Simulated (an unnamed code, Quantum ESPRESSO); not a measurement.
# Charging Ag(111), 4 layers, one monolayer of Li on fcc sites, part 3 of 7

Aim: potential against charge for Ag(111), 4 layers, one monolayer of Li on fcc sites facing a metal electrode, and the capacitance that follows.

Quantum ESPRESSO 7.5; plane-wave DFT, PBE, GBRV ultrasoft pseudopotentials; geometry by the unnamed code with PAW datasets.

So far. Step 2 (Geometry from the unnamed code): The relaxation lowers the energy by 2 meV an atom. Held were the atoms numbered 1 and 2; the forces quoted are those on the free ones. Step 3 (SCF with pw.x, with startingpot = atomic): The message is a late symptom: the SCF loop had diverged, with an estimated accuracy of 3.17e+04 Ry in its last cycle.

## (5) SCF with pw.x: charge -0.0217 e

The run with open boundaries is repeated, now from the density of the periodic run.

ESM with bc3 puts vacuum below and a metal electrode at the cell's upper end, z = c/2, which holds the counter charge and sets the zero of potential. tot_charge counts missing electrons, so a negative value adds electrons. The energies and forces that the log prints for charged cells are not used here.

The input, q0.in:

```
&control
  prefix = 'q0'
  outdir = './out'
  pseudo_dir = './pseudo'
  calculation = 'scf'
  tprnfor = .true.
/
&system
  ibrav = 0
  nat = 5
  ntyp = 2
  ecutwfc = 40
  ecutrho = 200
  occupations = 'smearing'
  smearing = 'mv'
  degauss = 0.02
  assume_isolated = 'esm'
  esm_bc = 'bc3'
  tot_charge = -0.0217
/
&electrons
  conv_thr = 1e-08
  mixing_beta = 0.4
  electron_maxstep = 120
  mixing_mode = 'local-TF'
  startingpot = 'file'
/
ATOMIC_SPECIES
  Ag  107.8682  ag_pbe_v1.4.uspp.F.UPF
  Li  6.9400  li_pbe_v1.4.uspp.F.UPF
CELL_PARAMETERS angstrom
  2.89206673507891 0.00000000002887 0.00000000000000
  1.44603336751446 2.50460326203269 0.00000000000000
  0.00000000000000 0.00000000000000 25.08408780300000
ATOMIC_POSITIONS crystal
  Ag  -0.000000000000 -0.000000000000 -0.069349329599
  Ag  0.333333333333 0.333333333333 0.024788540601
  Ag  0.666666666667 0.666666666667 0.120429363298
  Ag  -0.000000000000 -0.000000000000 0.217588327960
  Li  0.333333333333 0.333333333333 0.302174220258
K_POINTS automatic
  12 12 1 0 0 0
```

On the command line:

```console
cp -r out/q0.pre.save out/q0.save
OMP_NUM_THREADS=1 mpirun -n 4 pw.x -nk 4 -in q0.in > q0.out
```

Output:

```text
[banner, memory and clock lines left out]
Program PWSCF v.7.5 starts
[citation notice left out]

[...]
Message from routine setup:
[...]
bravais-lattice index     =            0
     lattice parameter (alat)  =       5.4652  a.u.
     unit-cell volume          =    1226.1459 (a.u.)^3
     number of atoms/cell      =            5
     number of atomic types    =            2
     number of electrons       =        79.02
     number of Kohn-Sham states=           47
     kinetic-energy cutoff     =      40.0000  Ry
     charge density cutoff     =     200.0000  Ry
     scf convergence threshold =      1.0E-08
     mixing beta               =       0.4000
     number of iterations used =            8  local-TF  mixing
     Exchange-correlation=  SLA  PW   PBX  PBC
                           (   1   4   3   4   0   0   0)

     Effective Screening Medium Method
     Boundary Conditions: Vacuum-Slab-Metal
     total charge in unit cell        =  -0.0217
     grid points for fit at edges     =        4

[...]
PseudoPot. # 1 for Ag read from file:
     ./pseudo/ag_pbe_v1.4.uspp.F.UPF
     Pseudo is Ultrasoft + core correction, Zval = 19.0
     Generated by new atomic code, or converted to UPF format
     Using radial grid of  887 points,  6 beta functions with:
                l(1) =   0
                l(2) =   0
                l(3) =   1
                l(4) =   1
                l(5) =   2
                l(6) =   2
     Q(r) pseudized with  6 coefficients,  rinner =    1.300   1.300   1.300
                                                       1.300   1.300

     PseudoPot. # 2 for Li read from file:
     ./pseudo/li_pbe_v1.4.uspp.F.UPF
     Pseudo is Ultrasoft, Zval =  3.0
     Generated by new atomic code, or converted to UPF format
     Using radial grid of  751 points,  5 beta functions with:
                l(1) =   0
                l(2) =   0
                l(3) =   0
                l(4) =   1
                l(5) =   1
     Q(r) pseudized with 10 coefficients,  rinner =    1.150   1.150   1.150

     atomic species   valence    mass     pseudopotential
     Ag               19.00   107.86820     Ag( 1.00)
     Li                3.00     6.94000     Li( 1.00)

      6 Sym. Ops. (no inversion) found

[...]
number of k points=    19  Marzari-Vanderbilt smearing, width (Ry)=  0.0200
[...]
Dense  grid:    58797 G-vectors     FFT dimensions: (  25,  25, 216)

     Smooth grid:    41495 G-vectors     FFT dimensions: (  24,  24, 192)

     The initial density is read from file :
     ./out/q0.save/charge-density

     starting charge      79.0000, renormalised to      79.0217

     negative rho (up, down):  1.728E-03 0.000E+00
     Starting wfcs are   57 randomized atomic wfcs

     Self-consistent Calculation

     iteration #  1     ecut=    40.00 Ry     beta= 0.40
     Davidson diagonalization with overlap
     c_bands:  3 eigenvalues not converged
     c_bands:  2 eigenvalues not converged
     c_bands:  3 eigenvalues not converged
     c_bands:  3 eigenvalues not converged
     c_bands:  4 eigenvalues not converged
     ethr =  1.00E-05,  avg # of iterations = 45.3

     negative rho (up, down):  1.073E-02 0.000E+00

     total energy              =   -1196.83956095 Ry
     estimated scf accuracy    <       4.74176442 Ry

     iteration #  2     ecut=    40.00 Ry     beta= 0.40
[...]
negative rho (up, down):  1.163E-02 0.000E+00

[...]
total energy              =   -1196.94157185 Ry
     estimated scf accuracy    <       0.19335241 Ry

     iteration #  3     ecut=    40.00 Ry     beta= 0.40
[...]
negative rho (up, down):  1.063E-02 0.000E+00

[...]
total energy              =   -1196.95250081 Ry
     estimated scf accuracy    <       0.01242351 Ry

     iteration #  4     ecut=    40.00 Ry     beta= 0.40
[...]
c_bands:  4 eigenvalues not converged
[...]
negative rho (up, down):  9.434E-03 0.000E+00

[...]
total energy              =   -1196.96413640 Ry
     estimated scf accuracy    <       0.00466984 Ry

     iteration #  5     ecut=    40.00 Ry     beta= 0.40
[...]
c_bands:  1 eigenvalues not converged
     c_bands:  3 eigenvalues not converged
[...]
negative rho (up, down):  8.860E-03 0.000E+00

[...]
total energy              =   -1196.96033889 Ry
     estimated scf accuracy    <       0.00711579 Ry

     iteration #  6     ecut=    40.00 Ry     beta= 0.40
[...]
negative rho (up, down):  7.861E-03 0.000E+00

[...]
total energy              =   -1196.95323611 Ry
     estimated scf accuracy    <       0.00130321 Ry

[...]
iteration # 19     ecut=    40.00 Ry     beta= 0.40
[...]
negative rho (up, down):  1.645E-03 0.000E+00

[...]
total energy              =   -1196.94709748 Ry
     estimated scf accuracy    <       0.00000020 Ry

     iteration # 20     ecut=    40.00 Ry     beta= 0.40
[...]
negative rho (up, down):  1.647E-03 0.000E+00

[...]
total energy              =   -1196.94708988 Ry
     estimated scf accuracy    <       0.00000002 Ry

     iteration # 21     ecut=    40.00 Ry     beta= 0.40
[...]
negative rho (up, down):  1.647E-03 0.000E+00

[...]
total energy              =   -1196.94710576 Ry
     estimated scf accuracy    <       0.00000001 Ry

     iteration # 22     ecut=    40.00 Ry     beta= 0.40
[...]
negative rho (up, down):  1.643E-03 0.000E+00

[...]
End of self-consistent calculation

          k = 0.0000 0.0000 0.0000 (  5351 PWs)   bands (ev):

   -94.2015 -94.1394 -93.9967 -93.9237 -57.7106 -57.6238 -57.5869 -57.5869
   -57.5553 -57.5553 -57.4732 -57.3980 -57.3980 -57.3769 -57.3439 -57.3439
   -48.7229  -9.4693  -8.7324  -8.3658  -8.2489  -7.0574  -6.8897  -6.8593
    -6.8593  -6.7565  -6.7565  -6.7024  -6.7024  -6.5654  -6.5654  -6.0057
    -5.8698  -5.8698  -5.8241  -5.8241  -5.4869  -5.4869  -5.1931  -5.1931
    -4.3773  -2.8591  -2.0989   0.4457   1.6343   2.1694   3.4506

          k =-0.0000 0.0962 0.0000 (  5321 PWs)   bands (ev):

   -94.2008 -94.1386 -93.9960 -93.9230 -57.7094 -57.6222 -57.5950 -57.5889
   -57.5638 -57.5573 -57.4725 -57.4059 -57.3999 -57.3762 -57.3518 -57.3459
   -48.7214  -9.2804  -8.5509  -8.2393  -8.1027  -7.0885  -6.9459  -6.8920
    -6.7982  -6.7674  -6.7244  -6.6613  -6.6271  -6.6057  -6.4737  -6.3199
    -5.9438  -5.9382  -5.8071  -5.7478  -5.6084  -5.4851  -5.2184  -5.1873
    -4.0033  -2.6512  -1.7329   0.6045   1.7974   2.2973   3.5875

[...]
the Fermi energy is    -2.1505 ev

!    total energy              =   -1196.94710393 Ry
     estimated scf accuracy    <          9.5E-09 Ry
     smearing contrib. (-TS)   =       0.00011247 Ry
     internal energy E=F+TS    =   -1196.94721640 Ry

     The total energy is F=E-TS. E is the sum of the following terms:
     one-electron contribution = -101704.16174053 Ry
     hartree contribution      =   50835.25593819 Ry
     xc contribution           =    -119.29007339 Ry
     ewald contribution        =   49791.24865932 Ry

     convergence has been achieved in  22 iterations

     negative rho (up, down):  1.643E-03 0.000E+00

     Forces acting on atoms (cartesian axes, Ry/au):

     atom    1 type  1   force =     0.00000000    0.00000000   -0.00709513
     atom    2 type  1   force =     0.00000000    0.00000000    0.00549653
     atom    3 type  1   force =     0.00000000    0.00000000   -0.00033581
     atom    4 type  1   force =     0.00000000    0.00000000   -0.00084995
     atom    5 type  2   force =     0.00000000    0.00000000    0.00024307

     Total force =     0.009025     Total SCF correction =     0.001210
     SCF correction compared to forces is large: reduce conv_thr to get better values

[...]
```

Numbers from this step:

```
Fermi energy                                                   : -2.151 eV
slope of the potential below                                   : -0.006221 eV/Å
vacuum line at the lower end of the cell, over the Fermi level : 4.516 eV
slope of the potential above                                   : -0.5218 eV/Å
vacuum line at the upper end of the cell, over the Fermi level : 2.157 eV
```

The potential energy, planar mean oscillates, so the rows of the table below give means over windows of 2.44 Å about each position, cut where the curve ends. Its maxima inside the range that stand out by 2 % of the span (Å: eV): -0.6: 0.726, 1.9: 0.992, 4.2: 1.11, 6.6: 0.623, 10.1: 3.18. Its minima: -1.7: -22.6, 0.6: -22.7, 3.0: -22.6, 5.5: -22.7, 7.7: -3.56.

Electrostatic potential energy of an electron; zero at the Fermi level. Table of potential energy, planar mean by z; means over each step:

z (Å), potential energy, planar mean (eV) and a bar from the least value:
```
   -11.32        4.5 ##############################
    -8.88        4.5 ##############################
    -6.44        4.5 ##############################
    -4.00        4.0 #############################
    -1.56       -8.4 
     0.88       -8.6 
     3.32       -8.4 
     5.76       -8.6 
     8.20       -0.5 ##################
    10.64        3.0 ##########################
```

The run needed 22 iterations to bring the estimated error under 1e-08 Ry.

Inside the slab this potential holds the local part of the pseudopotentials, which can be repulsive at the nuclei; only its value in the vacuum has a meaning of its own.

Gauss's law asks for a slope of 180.95 q/A = -0.542 eV/Å in the gap; the run gives -0.522.

## (6) SCF with pw.x: charge -0.0109 e

The charge is stepped; where the run before has converged, its density is the start.

q1.in, as its differences from the input of step 5:

```diff
@@ -1,3 +1,3 @@
 &control
-  prefix = 'q0'
+  prefix = 'q1'
   outdir = './out'
@@ -18,3 +18,3 @@
   esm_bc = 'bc3'
-  tot_charge = -0.0217
+  tot_charge = -0.0109
 /
```

On the command line:

```console
cp -r out/q0.save out/q1.save
OMP_NUM_THREADS=1 mpirun -n 4 pw.x -nk 4 -in q1.in > q1.out
```

Output:

```text
[banner, memory and clock lines left out]
Program PWSCF v.7.5 starts
[...]
Message from routine setup:
[...]
number of electrons       =        79.01
     number of Kohn-Sham states=           47
     kinetic-energy cutoff     =      40.0000  Ry
     charge density cutoff     =     200.0000  Ry
[...]
number of k points=    19  Marzari-Vanderbilt smearing, width (Ry)=  0.0200
[...]
Dense  grid:    58797 G-vectors     FFT dimensions: (  25,  25, 216)
[...]
The initial density is read from file :
[...]
negative rho (up, down):  1.643E-03 0.000E+00
     Starting wfcs are   57 randomized atomic wfcs
[...]
negative rho (up, down):  1.919E-03 0.000E+00
[...]
estimated scf accuracy    <       0.85468130 Ry
[...]
negative rho (up, down):  1.919E-03 0.000E+00
[...]
estimated scf accuracy    <       0.24989977 Ry
[...]
negative rho (up, down):  1.390E-03 0.000E+00
[...]
estimated scf accuracy    <       0.08624282 Ry
[...]
negative rho (up, down):  1.020E-03 0.000E+00
[...]
estimated scf accuracy    <       0.00695922 Ry
[...]
negative rho (up, down):  7.624E-04 0.000E+00
[...]
estimated scf accuracy    <       0.01133470 Ry
[...]
negative rho (up, down):  4.860E-04 0.000E+00
[...]
estimated scf accuracy    <       0.00588692 Ry
[...]
negative rho (up, down):  4.717E-04 0.000E+00
[...]
estimated scf accuracy    <       0.00183998 Ry
[...]
negative rho (up, down):  5.533E-04 0.000E+00
[...]
estimated scf accuracy    <       0.00173237 Ry
[...]
negative rho (up, down):  9.642E-04 0.000E+00
[...]
estimated scf accuracy    <       0.00023728 Ry
[...]
negative rho (up, down):  8.673E-04 0.000E+00
[...]
estimated scf accuracy    <       0.00252886 Ry
[...]
negative rho (up, down):  1.414E-03 0.000E+00
[...]
estimated scf accuracy    <       0.00015654 Ry
[...]
negative rho (up, down):  1.652E-03 0.000E+00
[...]
estimated scf accuracy    <       0.00005195 Ry
[...]
negative rho (up, down):  1.657E-03 0.000E+00
[...]
estimated scf accuracy    <       0.00008786 Ry
[...]
negative rho (up, down):  1.557E-03 0.000E+00
[...]
estimated scf accuracy    <       0.00008636 Ry
[...]
negative rho (up, down):  1.487E-03 0.000E+00
[...]
estimated scf accuracy    <       0.00004193 Ry
[...]
negative rho (up, down):  1.589E-03 0.000E+00
[...]
estimated scf accuracy    <       0.00003031 Ry
[...]
negative rho (up, down):  1.670E-03 0.000E+00
[...]
estimated scf accuracy    <       0.00011696 Ry
[...]
negative rho (up, down):  1.656E-03 0.000E+00
[...]
estimated scf accuracy    <       0.00000605 Ry
[...]
negative rho (up, down):  1.697E-03 0.000E+00
[...]
estimated scf accuracy    <       0.00001323 Ry
[...]
negative rho (up, down):  1.692E-03 0.000E+00
[...]
estimated scf accuracy    <       0.00000345 Ry
[...]
negative rho (up, down):  1.692E-03 0.000E+00
[...]
estimated scf accuracy    <       0.00000089 Ry
[...]
negative rho (up, down):  1.687E-03 0.000E+00
[...]
estimated scf accuracy    <       0.00000041 Ry
[...]
negative rho (up, down):  1.686E-03 0.000E+00
[...]
estimated scf accuracy    <       0.00000006 Ry
[...]
negative rho (up, down):  1.690E-03 0.000E+00
[...]
estimated scf accuracy    <       0.00000014 Ry
[...]
negative rho (up, down):  1.690E-03 0.000E+00
[...]
estimated scf accuracy    <       0.00000002 Ry
[...]
negative rho (up, down):  1.692E-03 0.000E+00
[...]
the Fermi energy is    -2.8316 ev
!    total energy              =   -1196.93826575 Ry
     estimated scf accuracy    <          1.4E-09 Ry
     smearing contrib. (-TS)   =       0.00015723 Ry
     internal energy E=F+TS    =   -1196.93842298 Ry
[...]
one-electron contribution = -101700.23977494 Ry
     hartree contribution      =   50831.34028296 Ry
     xc contribution           =    -119.28759032 Ry
     ewald contribution        =   49791.24865932 Ry
     convergence has been achieved in  26 iterations
     negative rho (up, down):  1.692E-03 0.000E+00
[...]
Total force =     0.008882     Total SCF correction =     0.000359
[...]
```

Read from the output:

```
Fermi energy                                                   : -2.832 eV
slope of the potential below                                   : -0.004064 eV/Å
vacuum line at the lower end of the cell, over the Fermi level : 4.511 eV
slope of the potential above                                   : -0.2586 eV/Å
vacuum line at the upper end of the cell, over the Fermi level : 2.836 eV
```

The electrode's potential over the Fermi level goes from 2.157 to 2.836 eV, the far face's from 4.516 to 4.511 eV.

## (7) Ground state

q2.in, as its differences from the input of step 6:

```diff
@@ -1,3 +1,3 @@
 &control
-  prefix = 'q1'
+  prefix = 'q2'
   outdir = './out'
@@ -18,3 +18,3 @@
   esm_bc = 'bc3'
-  tot_charge = -0.0109
+  tot_charge = 0.0
 /
```

On the command line:

```console
cp -r out/q1.save out/q2.save
OMP_NUM_THREADS=1 mpirun -n 4 pw.x -nk 4 -in q2.in > q2.out
```

Output:

```text
[banner, memory and clock lines left out]
Program PWSCF v.7.5 starts
[...]
Message from routine setup:
[...]
number of electrons       =        79.00
     number of Kohn-Sham states=           48
     kinetic-energy cutoff     =      40.0000  Ry
     charge density cutoff     =     200.0000  Ry
[...]
number of k points=    19  Marzari-Vanderbilt smearing, width (Ry)=  0.0200
[...]
Dense  grid:    58797 G-vectors     FFT dimensions: (  25,  25, 216)
[...]
The initial density is read from file :
[...]
negative rho (up, down):  1.692E-03 0.000E+00
     Starting wfcs are   57 randomized atomic wfcs
[...]
negative rho (up, down):  1.938E-03 0.000E+00
[...]
estimated scf accuracy    <       0.83923327 Ry
[...]
negative rho (up, down):  1.985E-03 0.000E+00
[...]
estimated scf accuracy    <       0.25977789 Ry
[...]
negative rho (up, down):  1.444E-03 0.000E+00
[...]
estimated scf accuracy    <       0.09108631 Ry
[...]
negative rho (up, down):  1.066E-03 0.000E+00
[...]
estimated scf accuracy    <       0.00596265 Ry
[...]
negative rho (up, down):  8.048E-04 0.000E+00
[...]
estimated scf accuracy    <       0.01065866 Ry
[...]
negative rho (up, down):  5.344E-04 0.000E+00
[...]
estimated scf accuracy    <       0.00668890 Ry
[...]
negative rho (up, down):  5.039E-04 0.000E+00
[...]
estimated scf accuracy    <       0.00221549 Ry
[...]
negative rho (up, down):  5.664E-04 0.000E+00
[...]
estimated scf accuracy    <       0.00167538 Ry
[...]
negative rho (up, down):  8.740E-04 0.000E+00
[...]
estimated scf accuracy    <       0.00047364 Ry
[...]
negative rho (up, down):  1.008E-03 0.000E+00
[...]
estimated scf accuracy    <       0.00176356 Ry
[...]
negative rho (up, down):  1.617E-03 0.000E+00
[...]
estimated scf accuracy    <       0.00021082 Ry
[...]
negative rho (up, down):  1.690E-03 0.000E+00
[...]
estimated scf accuracy    <       0.00012680 Ry
[...]
negative rho (up, down):  1.734E-03 0.000E+00
[...]
estimated scf accuracy    <       0.00000123 Ry
[...]
negative rho (up, down):  1.719E-03 0.000E+00
[...]
estimated scf accuracy    <       0.00000103 Ry
[...]
negative rho (up, down):  1.719E-03 0.000E+00
[...]
estimated scf accuracy    <       0.00000059 Ry
[...]
negative rho (up, down):  1.739E-03 0.000E+00
[...]
estimated scf accuracy    <       0.00000047 Ry
[...]
negative rho (up, down):  1.742E-03 0.000E+00
[...]
estimated scf accuracy    <       0.00000029 Ry
[...]
negative rho (up, down):  1.747E-03 0.000E+00
[...]
estimated scf accuracy    <       0.00000011 Ry
[...]
negative rho (up, down):  1.749E-03 0.000E+00
[...]
estimated scf accuracy    <       0.00000004 Ry
[...]
negative rho (up, down):  1.750E-03 0.000E+00
[...]
estimated scf accuracy    <       0.00000004 Ry
[...]
negative rho (up, down):  1.742E-03 0.000E+00
[...]
the Fermi energy is    -3.5565 ev
!    total energy              =   -1196.93114706 Ry
     estimated scf accuracy    <          6.2E-09 Ry
     smearing contrib. (-TS)   =       0.00021899 Ry
     internal energy E=F+TS    =   -1196.93136605 Ry
[...]
one-electron contribution = -101696.01543349 Ry
     hartree contribution      =   50827.12023537 Ry
     xc contribution           =    -119.28482724 Ry
     ewald contribution        =   49791.24865932 Ry
     convergence has been achieved in  21 iterations
     negative rho (up, down):  1.742E-03 0.000E+00
[...]
Total force =     0.008877     Total SCF correction =     0.000868
[...]
```

This step gave:

```
Fermi energy                                                   : -3.557 eV
vacuum line at the lower end of the cell, over the Fermi level : 4.502 eV
slope of the potential above                                   : 0.009037 eV/Å
vacuum line at the upper end of the cell, over the Fermi level : 3.559 eV
```

The run needed 21 iterations to bring the estimated error under 1e-08 Ry.

The electrode's potential over the Fermi level goes from 2.836 to 3.559 eV, the far face's from 4.511 to 4.502 eV.

(Part 3 of 7 ends here.)

[Logs are printed without paths, hosts, clocks, repeated set-up lines and the standing remarks that a program may print on its own settings, such as how far it seeks lower states.]

[Hosts, paths, dates, database ids (printed as entryN), source tags and the programs' standing remarks are cut or masked in the printed files.]

[Maps of the electrostatic potential energy from the unnamed code leave out the sawtooth potential of an applied field or a dipole correction, so their vacuum need not be flat; planar profiles and work functions include it.]
